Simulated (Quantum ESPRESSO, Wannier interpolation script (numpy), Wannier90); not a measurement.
# 2H MoSe2 monolayer: intrinsic spin Hall effect, part 2 of 2

Wanted: a Wannier model of 2H MoSe2 monolayer with spin–orbit coupling and its spin Hall conductivity.

Quantum ESPRESSO and Wannier90; PBE, plane waves, spinors with spin–orbit coupling; Wannier interpolation.

So far. Step 3 (Relaxation): Over 7 geometries the lattice constant goes from 3.322 to 3.312 Å and the thickness between the outer atoms from 3.34 to 3.34 Å; the total force ends at 0.0069 eV/Å. Step 4 (Self-consistent run): The run, held to time reversal, converged; its Fermi energy lies at 2.33 eV on this program's zero.

### Step 8. Wannier90

Level of this step: PBE plane-wave DFT on spinors with spin-orbit coupling, PseudoDojo norm-conserving fully relativistic potentials; Wannier functions (Wannier90).

Wannier90 first disentangles the subspace, then fixes the gauge.

w.win

```
num_wann = 28
num_bands = 94
exclude_bands = 1-28
dis_win_max = 23.42
dis_froz_max = 6.08
dis_num_iter = 200
dis_conv_tol = 1e-7
dis_mix_ratio = 0.8
num_iter = 200
conv_tol = 1e-6
conv_window = 4
num_print_cycles = 50
guiding_centres = true
spinors = true
spn_formatted = true
write_u_matrices = true
begin projections
f=0.000000,0.000000,0.500000:s;d
f=0.333333,0.666667,0.601055:s;p
f=0.333333,0.666667,0.398945:s;p
end projections
begin unit_cell_cart
ang
 3.31158574 0.00000000 0.00000000
 -1.65579287 2.86791738 0.00000000
 0.00000000 0.00000000 16.55000000
end unit_cell_cart
begin atoms_frac
Mo 0.00000000 0.00000000 0.50000000
Se 0.33333333 0.66666667 0.60105507
Se 0.33333333 0.66666667 0.39894493
end atoms_frac
mp_grid = 5 5 1
begin kpoints
 0.0000000000 0.0000000000 0.0000000000
 0.0000000000 0.2000000000 0.0000000000
 0.0000000000 0.4000000000 0.0000000000
 ... (the rest of the uniform mesh)
end kpoints
```

Launch:

```sh
> OMP_NUM_THREADS=1 mpirun -n 4 wannier90.x w > wannier90.out
```

Output:

```text
[excerpt: banners, tables of k-points and intermediate centres left out]
                                    SYSTEM
                                    ------
                              Lattice Vectors (Ang)
                    a_1     3.311586   0.000000   0.000000
                    a_2    -1.655793   2.867917   0.000000
                    a_3     0.000000   0.000000  16.550000
                   Unit Cell Volume:     157.18121  (Ang^3)
                        Reciprocal-Space Vectors (Ang^-1)
                    b_1     1.897334   1.095426  -0.000000
                    b_2     0.000000   2.190853   0.000000
                    b_3     0.000000  -0.000000   0.379649
 *----------------------------------------------------------------------------*
 |   Site       Fractional Coordinate          Cartesian Coordinate (Ang)     |
 +----------------------------------------------------------------------------+
 | mo   1   0.00000   0.00000   0.50000   |    0.00000   0.00000   8.27500    |
 | se   1   0.33333   0.66667   0.60106   |   -0.00000   1.91194   9.94746    |
 | se   2   0.33333   0.66667   0.39894   |   -0.00000   1.91194   6.60254    |
 *----------------------------------------------------------------------------*
                                ------------
[... cut ...]
  WF centre and spread   10  (  0.002717,  0.098147,  8.275000 )     1.27461571
  WF centre and spread   11  ( -0.025996, -0.059989,  8.275000 )     1.27882898
  WF centre and spread   12  ( -0.025993, -0.059989,  8.275000 )     1.27882522
  WF centre and spread   13  ( -0.417567,  2.163762, -6.795659 )     1.34258279
  WF centre and spread   14  ( -0.417562,  2.163767, -6.795660 )     1.34258462
  WF centre and spread   15  ( -0.018985,  1.944945, -6.058936 )     1.40660219
  WF centre and spread   16  ( -0.018991,  1.944939, -6.058936 )     1.40660118
  WF centre and spread   17  (  0.447362,  2.130196, -6.754287 )     1.35043937
  WF centre and spread   18  (  0.447363,  2.130200, -6.754278 )     1.35044036
  WF centre and spread   19  ( -0.005347,  1.404850, -6.725529 )     1.34955919
  WF centre and spread   20  ( -0.005347,  1.404851, -6.725538 )     1.34955670
  WF centre and spread   21  ( -0.417568,  2.163762,  6.795657 )     1.34258284
  WF centre and spread   22  ( -0.417561,  2.163769,  6.795659 )     1.34258465
  WF centre and spread   23  ( -0.018981,  1.944946,  6.058936 )     1.40660139
  WF centre and spread   24  ( -0.018992,  1.944935,  6.058936 )     1.40660115
  WF centre and spread   25  (  0.447361,  2.130195,  6.754291 )     1.35043983
  WF centre and spread   26  (  0.447363,  2.130201,  6.754276 )     1.35044018
  WF centre and spread   27  ( -0.005349,  1.404850,  6.725528 )     1.34955926
  WF centre and spread   28  ( -0.005347,  1.404852,  6.725541 )     1.34955704
  Sum of centres and spreads (  0.182922, 30.481896, 33.100006 )    52.82769575
         Spreads (Ang^2)       Omega I      =    32.778898213
        ================       Omega D      =    14.150408011
                               Omega OD     =     5.898389477
    Final Spread (Ang^2)       Omega Total  =    52.827695700
 Writing checkpoint file w.chk... done
 *---------------------------------------------------------------------------*
 |                               PLOTTING                                    |
 *---------------------------------------------------------------------------*
 *===========================================================================*
 *===========================================================================*
 All done: wannier90 exiting
```

Wannier90's subspace iteration was stopped at its cap, which is common practice; the check of the interpolation is the first test of the model.

Read from the output:

- gauge-invariant spread: 32.78 Å²
- diagonal spread: 14.15 Å²
- off-diagonal spread: 5.898 Å²
- total spread: 52.83 Å²

### Step 9. Check of the interpolation

Before any sum the model is held against the path.

w.win

```
(the same file with)
geninterp = true
```

Launch:

```sh
> OMP_NUM_THREADS=1 postw90.x w > geninterp.out
```

Output:

```text
[excerpt: banners, tables of k-points and intermediate centres left out]
                                    SYSTEM
                                    ------
                              Lattice Vectors (Ang)
                    a_1     3.311586   0.000000   0.000000
                    a_2    -1.655793   2.867917   0.000000
                    a_3     0.000000   0.000000  16.550000
                   Unit Cell Volume:     157.18121  (Ang^3)
                        Reciprocal-Space Vectors (Ang^-1)
                    b_1     1.897334   1.095426  -0.000000
                    b_2     0.000000   2.190853   0.000000
                    b_3     0.000000  -0.000000   0.379649
 *----------------------------------------------------------------------------*
 |   Site       Fractional Coordinate          Cartesian Coordinate (Ang)     |
 +----------------------------------------------------------------------------+
 | mo   1   0.00000   0.00000   0.50000   |    0.00000   0.00000   8.27500    |
 | se   1   0.33333   0.66667   0.60106   |   -0.00000   1.91194   9.94746    |
 | se   2   0.33333   0.66667   0.39894   |   -0.00000   1.91194   6.60254    |
 *----------------------------------------------------------------------------*
 *-------------------------------- POSTW90 -----------------------------------*
 |  Number of Wannier Functions               :                28             |
 |  Number of electrons per state             :                 1             |
 |  Scissor shift applied to conduction bands :             0.000             |
 |  Number of valence bands                   :       not defined             |
 |  Fermi energy (eV)                         :             0.000             |
 |  Output verbosity (1=low, 5=high)          :                 1             |
[... cut ...]
 *----------------------------------------------------------------------------*
 *----------------------------------------------------------------------------*
 *------------------------Generic Band Interpolation--------------------------*
 |  Compute Properties at given k-points      :                 T             |
 |  Calculate band gradients                  :                 F             |
 |  Write data into a single file             :                 T             |
 *----------------------------------------------------------------------------*
 *---------------------------------- K-MESH ----------------------------------*
 +----------------------------------------------------------------------------+
 |                    Distance to Nearest-Neighbour Shells                    |
 |                    ------------------------------------                    |
 |          Shell             Distance (Ang^-1)          Multiplicity         |
 |          -----             -----------------          ------------         |
 +----------------------------------------------------------------------------+
 | The b-vectors are chosen automatically                                     |
 | The following shells are used:                       1,  2                 |
 +----------------------------------------------------------------------------+
 |                        Shell   # Nearest-Neighbours                        |
 |                        -----   --------------------                        |
 |                          1               2                                 |
 |                          2               6                                 |
 +----------------------------------------------------------------------------+
 | Completeness relation is fully satisfied [Eq. (B1), PRB 56, 12847 (1997)]  |
 +----------------------------------------------------------------------------+
 |                  b_k Vectors (Ang^-1) and Weights (Ang^2)                  |
 |                  ----------------------------------------                  |
 |            No.         b_k(x)      b_k(y)      b_k(z)        w_b           |
 |            ---        --------------------------------     --------        |
 +----------------------------------------------------------------------------+
 |                           b_k Directions (Ang^-1)                          |
 |                           -----------------------                          |
 |            No.           x           y           z                         |
 |            ---        --------------------------------                     |
 +----------------------------------------------------------------------------+
 Reading restart information from file w.chk :
 written on   at 23:51:56 ... done
 *---------------------------------------------------------------------------*
 |                      Generic Band Interpolation routines                  |
 *---------------------------------------------------------------------------*
 |                                All done.                                  |
 *---------------------------------------------------------------------------*
 *===========================================================================*
 *===========================================================================*
 All done: postw90 exiting
```

Wannier model against the run's bands. The electronic bands at the labelled points (eV, zero at the Fermi level; # counts the bands kept):

```
  point    #11    #12    #13    #14   #15   #16   #17   #18
      Γ  -1.83  -1.83  -1.05  -1.05  1.92  1.92  2.18  2.18
halfway  -2.08  -2.08  -1.65  -1.65  0.95  0.95  1.46  1.47
      M  -1.66  -1.66  -1.39  -1.39  1.04  1.05  1.56  1.56
halfway  -2.69  -2.65  -1.20  -1.03  0.96  0.97  1.82  1.95
      K  -2.91  -2.83   0.45   0.46  1.68  1.69  1.93  2.02
halfway  -1.90  -1.72  -1.58  -1.49  0.71  0.71  1.44  1.46
      Γ  -1.83  -1.83  -1.05  -1.05  1.92  1.92  2.18  2.18
```

The same for DFT:

```
point    #11    #12    #13    #14   #15   #16   #17   #18
    Γ  -1.83  -1.83  -1.05  -1.05  1.92  1.92  2.18  2.18
    M  -1.52  -1.52  -1.40  -1.40  1.09  1.09  1.52  1.52
    K  -2.92  -2.89  -0.88  -0.69  0.68  0.70  1.77  1.79
    Γ  -1.83  -1.83  -1.05  -1.05  1.92  1.92  2.18  2.18
```

Read from the output:

| Property | Result |
| --- | --- |
| miss along the path near the Fermi energy, r.m.s. | 0.1615 eV |
| miss along the path near the Fermi energy, largest | 1.326 eV |

### Step 10. Berry-phase sums

Now the model is summed over the zone. Several meshes show the convergence; the finer ones use the symmetry of the state to skip equivalent points.

A script takes Wannier90's subspace and gauge as they are, with no iterations of its own, and reads the exact spin matrices. Pairs of states closer than 0.02 eV are damped in the spin and orbital sums (the key broadening serves the optics alone). Meshes are rounded to multiples of the Wannier mesh, and the results are averaged over the point group, which imposes its zeros and equalities. The cell holds 16.6 Å along the normal, vacuum included. Logs give S/cm of that cell; tables and results give the sheet's conductance, and components with a current or field along the normal have no meaning.

berry.in

```
seed = w
model = wannier90
reduce_mesh = true
fermi_energy = 2.35847
temperature = 300
threads = 4
meshes = 55 55 1  120 120 1  185 185 1
outer_window = -12.82 23.42
frozen_window = -12.82 6.08
broadening = 0.2
plane = -0.5 -0.5 -0.0  1 0 0  0 1 0
plane_points = 61
filled_bands = 18
```

Launch:

```sh
> python berry.py berry.in
```

Output:

```text
Wannier interpolation of Berry-phase quantities

 bands 94, functions 28, k-points 25 (5 5 1), neighbours 8
 states in the outer window: 76 to 92; frozen: 26 to 26
 subspace: Omega_I = 32.7789 A^2 [...]; least singular value of the projections 3.41e-02; [...]; share on the trial orbitals 0.9144
 total spread 52.8277 A^2
   n      centre (A)                     spread (A^2)
   1    0.0888   -0.0619    8.2750     8.5717
   2    0.0888   -0.0618    8.2750     8.5717
   3    0.0161   -0.0235    8.2750     1.3821
   4    0.0161   -0.0235    8.2750     1.3821
   5   -0.0009   -0.0027    8.2750     1.5033
   6   -0.0009   -0.0027    8.2750     1.5033
[...]
sums are averaged over 24 operations of the point group (12 with time reversal)
 model ready after 1 s

 anomalous Hall conductivity at the Fermi level (S/cm)
   mesh            T = 0: yz          zx          xy    |  T: yz          zx          xy       seconds   points summed
   55   55    1          0.0         0.0         0.0  |         0.0         0.0         0.0       1.4      3025
  120  120    1          0.0         0.0         0.0  |         0.0         0.0         0.0       0.8      1525
  185  185    1          0.0         0.0         0.0  |         0.0         0.0         0.0       1.6      3325
 mesh 55 55 1: spin Hall z:xy x:yz y:zx       1.7       2.5       2.1; orbital      53.0      75.7     478.4; Nernst   0.000   0.000   0.000
 mesh 120 120 1: spin Hall z:xy x:yz y:zx      -0.3       2.4       2.1; orbital      59.5      75.8     476.0; Nernst   0.000   0.000   0.000
 mesh 185 185 1: spin Hall z:xy x:yz y:zx      -0.3       2.4       2.1; orbital      60.3      75.8     476.1; Nernst   0.000   0.000   0.000
 largest part removed by the averaging on the shifted mesh 55 55 1 (noise of model and mesh): ahc 1, shc 0, ohc 30

 at the Fermi level, T = 300 K: states below 17.965, density of states 0.074 /eV a cell
[...]
plasma energies xx yy zz (eV):    1.816    1.816    0.000
[...]
spin Hall conductivity ((hbar/e) S/cm); rows current, columns field
   x         0.0        0.0        0.0
             0.0        0.0        2.4
             0.0       -2.1        0.0
   y         0.0        0.0       -2.4
             0.0        0.0        0.0
             2.1        0.0        0.0
   z         0.0       -0.3        0.0
             0.3        0.0        0.0
             0.0        0.0        0.0
 orbital (atom-centred) Hall conductivity ((hbar/e) S/cm); rows current, columns field
   x         0.0        0.0        0.0
             0.0        0.0       75.8
             0.0     -476.1        0.0
   y         0.0        0.0      -75.8
             0.0        0.0        0.0
           476.1        0.0        0.0
   z         0.0       60.3        0.0
           -60.3        0.0        0.0
             0.0        0.0        0.0
[...]
curvature map on 61 x 61 points: largest |Omega| x y z (A^2)        0.0        0.0       77.3

 hybrid Wannier centres of the lowest 18 bands of the model
   normal  place   least direct gap (eV)   Z2
   b3      0.0          0.943                  0

 done after 7 s
```

The job ended after 7.8 s (4 threads; peak memory 0.19 GiB; 18 s of CPU time).

The model misses the run's bands near the Fermi energy by more than 50 meV r.m.s. or 400 meV, so its sums are not taken as properties.

Numbers from this step:

| Property | Result |
| --- | --- |
| least singular value of the projections | 0.03410 |
| miss along the path near the Fermi energy, r.m.s. | 0.1615 eV |
| miss along the path near the Fermi energy, largest | 1.326 eV |

### Step 11. Summary of results

```yaml
hall_conductivities: none obtained
```

What this shows: No Hall value is taken from this chain: the model missed its limits, as told above.

[Logs and program files are shortened in this print: banners, set-up blocks, solver, clock and traceback lines can be left out without a mark of their own.]

[Logs are printed without paths, hosts, clocks, repeated set-up lines and the standing remarks that a program may print on its own settings, such as how far it seeks lower states.]

[Hosts, paths, dates, database ids (printed as entryN), source tags and the programs' standing remarks are cut or masked in the printed files.]

[Where a cell is said to come from a database of computed structures, the database is the Materials Project.]

[Lattice constants of own cells that a recipe calls measured were typed without a cited source.]

[This study's Quantum ESPRESSO runs used version 7.5.]
